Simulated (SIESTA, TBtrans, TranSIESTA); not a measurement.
**Green-function transport: 7 atomic layers of Ge(001), Ge-terminated, between Au(100) leads (relaxed at zero bias, lead layers held)**

A study of how the conductance of 7 atomic layers of Ge(001), Ge-terminated, between Au(100) leads (relaxed at zero bias, lead layers held) changes with the level of theory. The current runs along the third cell vector; the first and last atoms are layers of the leads.

Program: SIESTA 5.4.2, TranSIESTA 5.4.2 and TBtrans 5.4.2. Level of theory: PBE, numerical atomic orbitals (DZP), PseudoDojo norm-conserving files converted to PSML; other levels are named step by step, in the first sound run; inputs show where later runs differ. Results are calculated unless marked as measured.

This is a report of a sequence of runs, with most program output left out.

### 1. Set-up

The cell holds 33 atoms: 26 Au and 7 Ge. Cell: a = 4.170 Å, b = 4.170 Å, c = 36.713 Å, α = 90.0°, β = 90.0°, γ = 90.0°. Regions: left electrode layer, 8 atoms (8 Au); scattering region, 17 atoms (10 Au and 7 Ge); right electrode layer, 8 atoms (8 Au). The structure's axis is c.

### 2. Relaxation with the leads held

The cell was put together by a script, and a conductance hangs on how the channel binds, so the channel relaxes first, in a cell of fixed length. The input lists the atoms that are held; the electrode layers are among them, since they must match the electrode run.

Contents of RELAX.fdf:

```
SystemLabel RELAX
NumberOfAtoms 33
NumberOfSpecies 2
%block ChemicalSpeciesLabel
  1 79 Au
  2 32 Ge
%endblock ChemicalSpeciesLabel
LatticeConstant 1.0 Ang
%block LatticeVectors
  4.170000 0.000000 0.000000
  0.000000 4.170000 0.000000
  0.000000 0.000000 36.713435
%endblock LatticeVectors
AtomicCoordinatesFormat Ang
%block AtomicCoordinatesAndAtomicSpecies
  0.000000 0.000000 1.042500 1
  2.085000 2.085000 1.042500 1
  2.085000 0.000000 3.127500 1
  0.000000 2.085000 3.127500 1
  0.000000 0.000000 5.212500 1
  2.085000 2.085000 5.212500 1
  2.085000 0.000000 7.297500 1
  0.000000 2.085000 7.297500 1
  0.000000 0.000000 9.382500 1
  2.085000 2.085000 9.382500 1
  2.085000 0.000000 11.467500 1
  0.000000 2.085000 11.467500 1
  0.000000 0.000000 13.086875 2
  2.085000 0.000000 14.495989 2
  2.085000 2.085000 15.905103 2
  0.000000 2.085000 17.314217 2
  0.000000 0.000000 18.723331 2
  2.085000 0.000000 20.132446 2
  2.085000 2.085000 21.541560 2
  2.085000 0.000000 23.160935 1
  0.000000 2.085000 23.160935 1
  0.000000 0.000000 25.245935 1
  2.085000 2.085000 25.245935 1
  2.085000 0.000000 27.330935 1
  0.000000 2.085000 27.330935 1
  0.000000 0.000000 29.415935 1
  2.085000 2.085000 29.415935 1
  2.085000 0.000000 31.500935 1
  0.000000 2.085000 31.500935 1
  0.000000 0.000000 33.585935 1
  2.085000 2.085000 33.585935 1
  2.085000 0.000000 35.670935 1
  0.000000 2.085000 35.670935 1
%endblock AtomicCoordinatesAndAtomicSpecies
XC.Functional GGA
XC.Authors PBE
PAO.BasisSize DZP
PAO.EnergyShift 0.01 Ry
PAO.SplitNorm 0.15
Mesh.Cutoff 250 Ry
ElectronicTemperature 800 K
Spin non-polarized
MaxSCFIterations 70
SCF.MustConverge true
SCF.DM.Tolerance 0.001
SCF.H.Tolerance 0.01 eV
SCF.Mixer.Method Pulay
SCF.Mixer.Weight 0.05
SCF.Mixer.History 10
WriteMullikenPop 1
%block kgrid.MonkhorstPack
  4 0 0 0.0
  0 4 0 0.0
  0 0 1 0.0
%endblock kgrid.MonkhorstPack
Diag.ParallelOverK true
MD.TypeOfRun Broyden
MD.Steps 16
MD.MaxForceTol 0.08 eV/Ang
MD.MaxDispl 0.15 Ang
Geometry.Must.Converge false
WriteForces true
WriteMDXmol true
%block Geometry.Constraints
  atom [1 -- 8]
  atom [26 -- 33]
%endblock Geometry.Constraints
```

Launch:

```sh
OMP_NUM_THREADS=1 mpirun -n 4 siesta RELAX.fdf > relax.out
```

Elapsed: 7.6 min, on 4 MPI ranks of Arm Neoverse V2, shared host; peak memory 1.2 GiB.

Step by step:

| step | energy less that of the first step (eV) |
| --- | --- |
| 1 | 0.0000 |
| 2 | -0.0473 |
| 3 | -0.2346 |
| 4 | -0.2330 |
| 5 | -0.2570 |
| 6 | -0.2667 |
| 7 | -0.2763 |
| 8 | -0.2808 |
| 9 | -0.2835 |

The atoms that moved most (Å):

| atom | dx | dy | dz | length |
| --- | --- | --- | --- | --- |
| Au20 | 0.000 | 0.000 | 0.231 | 0.231 |
| Au11 | 0.000 | 0.000 | -0.224 | 0.224 |
| Au22 | 0.000 | 0.000 | 0.095 | 0.095 |
| Au23 | 0.000 | 0.000 | 0.078 | 0.078 |
| Au10 | 0.000 | 0.000 | -0.077 | 0.077 |
| Au9 | 0.000 | 0.000 | -0.061 | 0.061 |
| Ge19 | 0.000 | 0.000 | 0.058 | 0.058 |
| Ge13 | 0.000 | 0.000 | -0.055 | 0.055 |

The relaxed structure:

```xyz
33
Lattice="4.1700 0.0000 0.0000 0.0000 4.1700 0.0000 0.0000 0.0000 36.7134" Properties=species:S:1:pos:R:3 pbc="T T T"
Au    0.0000    0.0000    1.0425
Au    2.0850    2.0850    1.0425
Au    2.0850    0.0000    3.1275
Au    0.0000    2.0850    3.1275
Au    0.0000    0.0000    5.2125
Au    2.0850    2.0850    5.2125
Au    2.0850    0.0000    7.2975
Au    0.0000    2.0850    7.2975
Au    0.0000    0.0000    9.3216
Au    2.0850    2.0850    9.3052
Au    2.0850    0.0000   11.2430
Au    0.0000    2.0850   11.5007
Ge    0.0000    0.0000   13.0318
Ge    2.0850    0.0000   14.4905
Ge    2.0850    2.0850   15.9104
Ge    0.0000    2.0850   17.3146
Ge    0.0000    0.0000   18.7193
Ge    2.0850    0.0000   20.1386
Ge    2.0850    2.0850   21.5994
Au    2.0850    0.0000   23.3922
Au    0.0000    2.0850   23.1328
Au    0.0000    0.0000   25.3408
Au    2.0850    2.0850   25.3237
Au    2.0850    0.0000   27.3634
Au    0.0000    2.0850   27.3722
Au    0.0000    0.0000   29.4159
Au    2.0850    2.0850   29.4159
Au    2.0850    0.0000   31.5009
Au    0.0000    2.0850   31.5009
Au    0.0000    0.0000   33.5859
Au    2.0850    2.0850   33.5859
Au    2.0850    0.0000   35.6709
Au    0.0000    2.0850   35.6709
```

This step gave:

```
free energy                            : -121823.2578 eV
Fermi energy                           : -2.125 eV
orbitals                               : 620
largest force component on a free atom : 0.07782 eV/Å
geometry steps                         : 10
```

The path lists 9 of the run's 10 geometries; the energy of the last one is missing from the table. From the first geometry to the last the energy changes by -0.287 eV.

### 3. One principal layer of the lead

This step: PBE, numerical atomic orbitals (DZP), PseudoDojo norm-conserving files converted to PSML; periodic bulk run (SIESTA 5.4.2).

System of this step: principal layer of the lead. It takes space group Fm-3m (No. 225, cubic). The conventional cell has a = 4.170 Å, b = 4.170 Å, c = 4.170 Å, α = 90.00°, β = 90.00°, γ = 90.00°. Nearest to Au lie 12 Au at 2.95 Å.

First the electrode alone: a periodic run of one principal layer, saved for the self-energies. Its Fermi level is the reference for all that follows.

Contents of ELEC.fdf:

```
SystemLabel ELEC
NumberOfAtoms 8
NumberOfSpecies 2
%block ChemicalSpeciesLabel
  1 79 Au
  2 32 Ge
%endblock ChemicalSpeciesLabel
LatticeConstant 1.0 Ang
%block LatticeVectors
  4.170000 0.000000 0.000000
  0.000000 4.170000 0.000000
  0.000000 0.000000 8.340000
%endblock LatticeVectors
AtomicCoordinatesFormat Ang
%block AtomicCoordinatesAndAtomicSpecies
  0.000000 0.000000 1.042500 1
  2.085000 2.085000 1.042500 1
  2.085000 0.000000 3.127500 1
  0.000000 2.085000 3.127500 1
  0.000000 0.000000 5.212500 1
  2.085000 2.085000 5.212500 1
  2.085000 0.000000 7.297500 1
  0.000000 2.085000 7.297500 1
%endblock AtomicCoordinatesAndAtomicSpecies
XC.Functional GGA
XC.Authors PBE
PAO.BasisSize DZP
PAO.EnergyShift 0.01 Ry
PAO.SplitNorm 0.15
Mesh.Cutoff 300 Ry
ElectronicTemperature 300 K
Spin non-polarized
MaxSCFIterations 200
SCF.MustConverge true
SCF.DM.Tolerance 0.0001
SCF.H.Tolerance 0.001 eV
SCF.Mixer.Method Pulay
SCF.Mixer.Weight 0.05
SCF.Mixer.History 10
WriteMullikenPop 1
%block kgrid.MonkhorstPack
  6 0 0 0.0
  0 6 0 0.0
  0 0 12 0.0
%endblock kgrid.MonkhorstPack
Diag.ParallelOverK true
TS.HS.Save true
TS.DE.Save true
```

Launch:

```sh
OMP_NUM_THREADS=1 mpirun -n 4 siesta ELEC.fdf > dzp.lead.out
```

It took 16 s on 4 MPI ranks; peak memory 0.74 GiB.

Numbers from this step:

```yaml
free_energy: -32251.8585 eV
fermi_energy: -1.556 eV
orbitals: 152
largest_coupling_past_the_next_principal_layer: 0 eV
```

SIESTA lists orbital radii in bohr. The longest on the lead's atoms, 6.13 bohr, is 3.24 Å, so two such orbitals overlap up to 6.49 Å; the nearest atoms of layers two apart are 10.63 Å apart. The projectors of the pseudopotentials let the Hamiltonian reach a little farther than the overlap.

A principal layer may touch only the next one. The stored Hamiltonian has no element past the next layer.

### 4. The junction at zero bias

This step: PBE, numerical atomic orbitals (DZP), PseudoDojo norm-conserving files converted to PSML; open system by non-equilibrium Green functions (TranSIESTA 5.4.2).

System of this step: 7 atomic layers of Ge(001), Ge-terminated, between Au(100) leads as built, then relaxed. The cell holds 33 atoms: 26 Au and 7 Ge. Cell: a = 4.170 Å, b = 4.170 Å, c = 36.713 Å, α = 90.0°, β = 90.0°, γ = 90.0°. Regions: left electrode layer, 8 atoms (8 Au); scattering region, 17 atoms (10 Au and 7 Ge); right electrode layer, 8 atoms (8 Au). The structure's axis is c.

The scattering region is made self-consistent with the leads attached; the density comes from a contour in the complex plane, and the charge is free to flow in or out.

Contents of DEV.fdf:

```
SystemLabel DEV
NumberOfAtoms 33
NumberOfSpecies 2
%block ChemicalSpeciesLabel
  1 79 Au
  2 32 Ge
%endblock ChemicalSpeciesLabel
LatticeConstant 1.0 Ang
%block LatticeVectors
  4.170000 0.000000 0.000000
  0.000000 4.170000 0.000000
  0.000000 0.000000 36.713435
%endblock LatticeVectors
AtomicCoordinatesFormat Ang
%block AtomicCoordinatesAndAtomicSpecies
  0.000000 0.000000 1.042500 1
  2.085000 2.085000 1.042500 1
  2.085000 0.000000 3.127500 1
  0.000000 2.085000 3.127500 1
  0.000000 0.000000 5.212500 1
  2.085000 2.085000 5.212500 1
  2.085000 0.000000 7.297500 1
  0.000000 2.085000 7.297500 1
  0.000000 -0.000000 9.321632 1
  2.085000 2.085000 9.305191 1
  2.085000 -0.000000 11.243015 1
  0.000000 2.085000 11.500682 1
  0.000000 -0.000000 13.031769 2
  2.085000 0.000000 14.490463 2
  2.085000 2.085000 15.910430 2
  0.000000 2.085000 17.314603 2
  -0.000000 0.000000 18.719272 2
  2.085000 0.000000 20.138588 2
  2.085000 2.085000 21.599384 2
  2.085000 -0.000000 23.392244 1
  0.000000 2.085000 23.132788 1
  -0.000000 -0.000000 25.340802 1
  2.085000 2.085000 25.323691 1
  2.085000 -0.000000 27.363409 1
  0.000000 2.085000 27.372186 1
  0.000000 0.000000 29.415935 1
  2.085000 2.085000 29.415935 1
  2.085000 0.000000 31.500935 1
  0.000000 2.085000 31.500935 1
  0.000000 0.000000 33.585935 1
  2.085000 2.085000 33.585935 1
  2.085000 0.000000 35.670935 1
  0.000000 2.085000 35.670935 1
%endblock AtomicCoordinatesAndAtomicSpecies
XC.Functional GGA
XC.Authors PBE
PAO.BasisSize DZP
PAO.EnergyShift 0.01 Ry
PAO.SplitNorm 0.15
Mesh.Cutoff 300 Ry
ElectronicTemperature 300 K
Spin non-polarized
MaxSCFIterations 200
SCF.MustConverge true
SCF.DM.Tolerance 0.002
SCF.H.Tolerance 0.03 eV
TS.SCF.DM.Tolerance 0.0001
TS.SCF.H.Tolerance 2.205e-04 Ry
SCF.Mixer.Method Pulay
SCF.Mixer.Weight 0.05
SCF.Mixer.History 10
WriteMullikenPop 1
%block kgrid.MonkhorstPack
  6 0 0 0.0
  0 6 0 0.0
  0 0 2 0.0
%endblock kgrid.MonkhorstPack
%block TS.Elecs
  Left
  Right
%endblock TS.Elecs
%block TS.Elec.Left
  HS ELEC.TSHS
  DM-init bulk
  chemical-potential Left
  semi-inf-direction -A3
  electrode-position 1
  bulk true
  Eta 0.0001 eV
  Out-of-core true
  tbt.Out-of-core false
%endblock TS.Elec.Left
%block TS.Elec.Right
  HS ELEC.TSHS
  DM-init bulk
  chemical-potential Right
  semi-inf-direction +A3
  electrode-position end -1
  bulk true
  Eta 0.0001 eV
  Out-of-core true
  tbt.Out-of-core false
%endblock TS.Elec.Right
%block TS.ChemPots
  Left
  Right
%endblock TS.ChemPots
%block TS.ChemPot.Left
  mu V/2
  contour.eq
    begin
      C-Left
      T-Left
    end
%endblock TS.ChemPot.Left
%block TS.Contour.C-Left
  part circle
  from -130.0 eV + V/2 to -10 kT + V/2
  points 40
  method g-legendre
%endblock TS.Contour.C-Left
%block TS.Contour.T-Left
  part tail
  from prev to inf
  points 10
  method g-fermi
%endblock TS.Contour.T-Left
%block TS.ChemPot.Right
  mu -V/2
  contour.eq
    begin
      C-Right
      T-Right
    end
%endblock TS.ChemPot.Right
%block TS.Contour.C-Right
  part circle
  from -130.0 eV - V/2 to -10 kT - V/2
  points 40
  method g-legendre
%endblock TS.Contour.C-Right
%block TS.Contour.T-Right
  part tail
  from prev to inf
  points 10
  method g-fermi
%endblock TS.Contour.T-Right
TS.Elecs.Neglect.Principal true
TS.Contours.Eq.Pole 2.5 eV
%block TS.Contours.nEq
  neq
%endblock TS.Contours.nEq
%block TS.Contour.nEq.neq
  part line
  from -|V|/2 - 5 kT to |V|/2 + 5 kT
  delta 0.02 eV
  method mid-rule
%endblock TS.Contour.nEq.neq
Diag.ParallelOverK true
SaveElectrostaticPotential true
DM.UseSaveDM true
SolutionMethod transiesta
TS.Voltage 0 eV
TS.SCF.dQ.Converge false
TS.Contours.nEq.Eta 0.005 eV
```

Launch:

```sh
OMP_NUM_THREADS=1 mpirun -n 4 siesta DEV.fdf > dzp.scf0.out
```

It took 7.3 min on 4 MPI ranks; peak memory 1.3 GiB.

This step gave:

| Property | Result |
| --- | --- |
| orbitals | 620 |
| excess charge of the open region | 0.05 e |

The open region is not held to a fixed charge; it ends 0.05 electron over neutrality, which can shift levels.

### 5. T(E) at 0 V

This step: PBE, numerical atomic orbitals (DZP), PseudoDojo norm-conserving files converted to PSML; open system by non-equilibrium Green functions (TBtrans 5.4.2).

With the Hamiltonian fixed, the transmission follows on an energy grid along the real axis; no further self-consistency is needed.

Contents of TBT.fdf:

```
TS.Voltage 0 eV
%block TBT.k
  12 0 0 0.0
  0 12 0 0.0
  0 0 1 0.0
%endblock TBT.k
%block TBT.Contour.line
  from -0.62 eV to 0.62 eV
  delta 0.04 eV
  method mid-rule
%endblock TBT.Contour.line
TBT.T.Bulk true
TBT.DOS.Gf true
TBT.T.Eig 0
TBT.Elecs.Eta 0.0001 eV
%include DEV.fdf
```

Launch:

```sh
OMP_NUM_THREADS=1 mpirun -n 4 tbtrans TBT.fdf > dzp.tbt0.out
```

The job ended after 3.3 min (4 MPI ranks; peak memory 0.22 GiB).

Numbers from this step:

| Quantity | Value |
| --- | --- |
| transmission at the Fermi level | 0.4070 |
| open channels of the lead | 1.923 |
| conductance | 0.4066 G₀ |
| conductance per area | 1.81e14 S/m² |
| thermopower | -2.606 μV/K |

One spin. Transmission against energy, zero at the Fermi level:

| energy (eV) | transmission |
| --- | --- |
| -0.600 | 0.391 |
| -0.560 | 0.396 |
| -0.480 | 0.387 |
| -0.440 | 0.377 |
| -0.360 | 0.382 |
| -0.320 | 0.372 |
| -0.240 | 0.345 |
| -0.200 | 0.348 |
| -0.160 | 0.362 |
| -0.080 | 0.397 |
| -0.040 | 0.403 |
| 0.000 | 0.407 |
| 0.040 | 0.411 |
| 0.080 | 0.417 |
| 0.160 | 0.437 |
| 0.200 | 0.439 |
| 0.240 | 0.432 |
| 0.320 | 0.447 |
| 0.360 | 0.451 |
| 0.440 | 0.472 |
| 0.480 | 0.484 |
| 0.560 | 0.511 |
| 0.600 | 0.527 |

At the mean Fermi level; k in fractions of b1, b2. Transmission by k, the first 40 of 74 rows:

| k1 | k2 | weight | t |
| --- | --- | --- | --- |
| -0.4167 | 0 | 0.01389 | 1.268 |
| -0.3333 | 0 | 0.01389 | 1.44 |
| -0.25 | 0 | 0.01389 | 1.36 |
| -0.1667 | 0 | 0.01389 | 1.117 |
| -0.08333 | 0 | 0.01389 | 0.3428 |
| 0 | 0 | 0.006944 | 0.2898 |
| 0.5 | 0 | 0.006944 | 1.113 |
| -0.4167 | 0.08333 | 0.01389 | 0.7004 |
| -0.3333 | 0.08333 | 0.01389 | 0.6725 |
| -0.25 | 0.08333 | 0.01389 | 0.715 |
| -0.1667 | 0.08333 | 0.01389 | 0.5921 |
| -0.08333 | 0.08333 | 0.01389 | 0.777 |
| 0 | 0.08333 | 0.01389 | 0.3461 |
| 0.08333 | 0.08333 | 0.01389 | 0.777 |
| 0.1667 | 0.08333 | 0.01389 | 0.5921 |
| 0.25 | 0.08333 | 0.01389 | 0.715 |
| 0.3333 | 0.08333 | 0.01389 | 0.6725 |
| 0.4167 | 0.08333 | 0.01389 | 0.7004 |
| 0.5 | 0.08333 | 0.01389 | 0.7157 |
| -0.4167 | 0.1667 | 0.01389 | 0.05754 |
| -0.3333 | 0.1667 | 0.01389 | 0.03506 |
| -0.25 | 0.1667 | 0.01389 | 0.07646 |
| -0.1667 | 0.1667 | 0.01389 | 0.8947 |
| -0.08333 | 0.1667 | 0.01389 | 0.6508 |
| 0 | 0.1667 | 0.01389 | 1.091 |
| 0.08333 | 0.1667 | 0.01389 | 0.6508 |
| 0.1667 | 0.1667 | 0.01389 | 0.8947 |
| 0.25 | 0.1667 | 0.01389 | 0.07646 |
| 0.3333 | 0.1667 | 0.01389 | 0.03506 |
| 0.4167 | 0.1667 | 0.01389 | 0.05754 |
| 0.5 | 0.1667 | 0.01389 | 0.08357 |
| -0.4167 | 0.25 | 0.01389 | 0.02029 |
| -0.3333 | 0.25 | 0.01389 | 0.02719 |
| -0.25 | 0.25 | 0.01389 | 0.04294 |
| -0.1667 | 0.25 | 0.01389 | 0.07826 |
| -0.08333 | 0.25 | 0.01389 | 0.6548 |
| 0 | 0.25 | 0.01389 | 1.332 |
| 0.08333 | 0.25 | 0.01389 | 0.6548 |
| 0.1667 | 0.25 | 0.01389 | 0.07826 |
| 0.25 | 0.25 | 0.01389 | 0.04294 |

Mulliken DOS an atom, one spin over height of the atomic layer and energy from the Fermi level.

Ten even steps from '0' (0.076 states/eV) to '9' (0.224 states/eV), each cell a mean:
```
459421249434
448321138434
448311138434
547211127446
546210127456
547210127445
447211127555
457221228554
446210126433
335100025333
534100015335
534100014335
445100015335
445100015445
446100016444
456110126454
456110016545
456110117777
456110116655
446100016544
445100015443
434100015433
```
Columns: height of the atomic layer (Å) from 9.31 to 27.4 (not evenly spaced); rows upwards: energy from the Fermi level (eV) from -0.6 to 0.6.

One spin. Open channels of the lead against energy, zero at the Fermi level:

| energy (eV) | open channels of the lead |
| --- | --- |
| -0.600 | 1.70 |
| -0.560 | 1.70 |
| -0.520 | 1.76 |
| -0.480 | 1.76 |
| -0.440 | 1.78 |
| -0.400 | 1.78 |
| -0.360 | 1.78 |
| -0.320 | 1.76 |
| -0.280 | 1.81 |
| -0.240 | 1.81 |
| -0.200 | 1.81 |
| -0.160 | 1.81 |
| -0.120 | 1.87 |
| -0.080 | 1.92 |
| -0.040 | 1.92 |
| 0.000 | 1.92 |
| 0.040 | 1.92 |
| 0.080 | 1.87 |
| 0.120 | 1.87 |
| 0.160 | 1.92 |
| 0.200 | 1.92 |
| 0.240 | 1.92 |
| 0.280 | 1.92 |
| 0.320 | 1.98 |
| 0.360 | 1.98 |
| 0.400 | 1.98 |
| 0.440 | 1.98 |
| 0.480 | 1.92 |
| 0.520 | 1.92 |
| 0.560 | 1.98 |
| 0.600 | 1.98 |

One spin; device region. The density of states, device by energy, zero at the Fermi level; read off at these points:

| energy (eV) | density of states, device (states/eV) |
| --- | --- |
| -0.600 | 2.10 |
| -0.560 | 2.11 |
| -0.480 | 2.24 |
| -0.440 | 2.37 |
| -0.360 | 2.60 |
| -0.320 | 2.35 |
| -0.240 | 2.32 |
| -0.200 | 2.27 |
| -0.160 | 2.22 |
| -0.080 | 2.19 |
| -0.040 | 2.16 |
| 0.000 | 2.15 |
| 0.040 | 2.20 |
| 0.080 | 2.06 |
| 0.160 | 2.25 |
| 0.200 | 2.49 |
| 0.240 | 2.51 |
| 0.320 | 2.42 |
| 0.360 | 2.46 |
| 0.400 | 2.46 |
| 0.440 | 2.46 |
| 0.480 | 2.30 |
| 0.560 | 2.44 |
| 0.600 | 2.51 |

The conductance is 0.407 G0. By hand: With G0 = 2e²/h = 77.48 µS, G = 0.407 × 77.48 µS = 31.5 µS, a resistance of 31.7 kΩ a cell. Mott's formula S = −(π²k²T/3e) d ln T/dE has the factor 7.33 µV/K × eV at 300 K; T(−0.05 eV) = 0.4013 and T(+0.05 eV) = 0.4123 give a slope of 0.271 per eV and S ≈ -1.98 µV/K, against -2.61 from the full integral. Per area that is a resistance of 0.00552 Ω µm², or 4.35 fΩ m² once the contact resistance of the lead's 1.916 channels (thermal mean) is taken off.

### 6. Self-consistent junction, 0 V, case periodic cell

This step: PBE, numerical atomic orbitals (DZP), PseudoDojo norm-conserving files converted to PSML; periodic run of the junction (SIESTA 5.4.2).

Changed here: periodic cell. A periodic run needs no contour and no self-energies in its cycle; at zero bias it agrees with the open one where the leads screen well.

Edit DEV.fdf of step 4 so:

```diff
@@ -59,6 +59,4 @@
 SCF.MustConverge true
-SCF.DM.Tolerance 0.002
-SCF.H.Tolerance 0.03 eV
-TS.SCF.DM.Tolerance 0.0001
-TS.SCF.H.Tolerance 2.205e-04 Ry
+SCF.DM.Tolerance 0.0001
+SCF.H.Tolerance 0.001 eV
 SCF.Mixer.Method Pulay
@@ -156,5 +154,3 @@
 DM.UseSaveDM true
-SolutionMethod transiesta
-TS.Voltage 0 eV
-TS.SCF.dQ.Converge false
-TS.Contours.nEq.Eta 0.005 eV
+SolutionMethod diagon
+TS.HS.Save true
```

Launch:

```sh
OMP_NUM_THREADS=1 mpirun -n 4 siesta DEV.fdf > periodic.scf0.out
```

The job ended after 5.7 min (4 MPI ranks; peak memory 1.3 GiB).

Counted from each run's Fermi level, the end layer's on-site energies lie 0.038 eV from those of the bulk electrode, a small step on average.

### 7. Transmission at zero bias, case periodic cell

This step: PBE, numerical atomic orbitals (DZP), PseudoDojo norm-conserving files converted to PSML; Hamiltonian of the periodic cell between leads' self-energies (TBtrans 5.4.2).

Edit TBT.fdf of step 5 so:

```diff
@@ -1,2 +1,3 @@
 TS.Voltage 0 eV
+TBT.HS DEV.TSHS
 %block TBT.k
```

Launch:

```sh
OMP_NUM_THREADS=1 mpirun -n 4 tbtrans TBT.fdf > periodic.tbt0.out
```

Elapsed: 3.3 min, on 4 MPI ranks; peak memory 0.21 GiB.

One spin. The transmission by energy, zero at the Fermi level:

energy (eV), transmission and a bar from the least value:
```
   -0.600      0.388 #######
   -0.560      0.390 #######
   -0.480      0.371 ####
   -0.440      0.364 ###
   -0.360      0.365 ###
   -0.320      0.352 #
   -0.240      0.343 
   -0.200      0.357 ##
   -0.160      0.373 #####
   -0.080      0.405 ##########
   -0.040      0.411 ##########
    0.000      0.416 ###########
    0.040      0.422 ############
    0.080      0.430 #############
    0.160      0.443 ###############
    0.200      0.438 ###############
    0.240      0.444 ################
    0.320      0.455 #################
    0.360      0.458 ##################
    0.440      0.482 #####################
    0.480      0.492 #######################
    0.560      0.529 #############################
    0.600      0.538 ##############################
```

The conductance is 0.416 G0, 2.4 % over that of the case PBE, DZP. Per area that is a resistance of 0.00539 Ω µm², or 4.22 fΩ m² once the contact resistance of the lead's 1.916 channels (thermal mean) is taken off.

[end of part 1 of 2]

[Logs are printed without paths, hosts, clocks, repeated set-up lines and the standing remarks that a program may print on its own settings, such as how far it seeks lower states.]

[Hosts, paths, dates, database ids (printed as entryN), source tags and the programs' standing remarks are cut or masked in the printed files.]
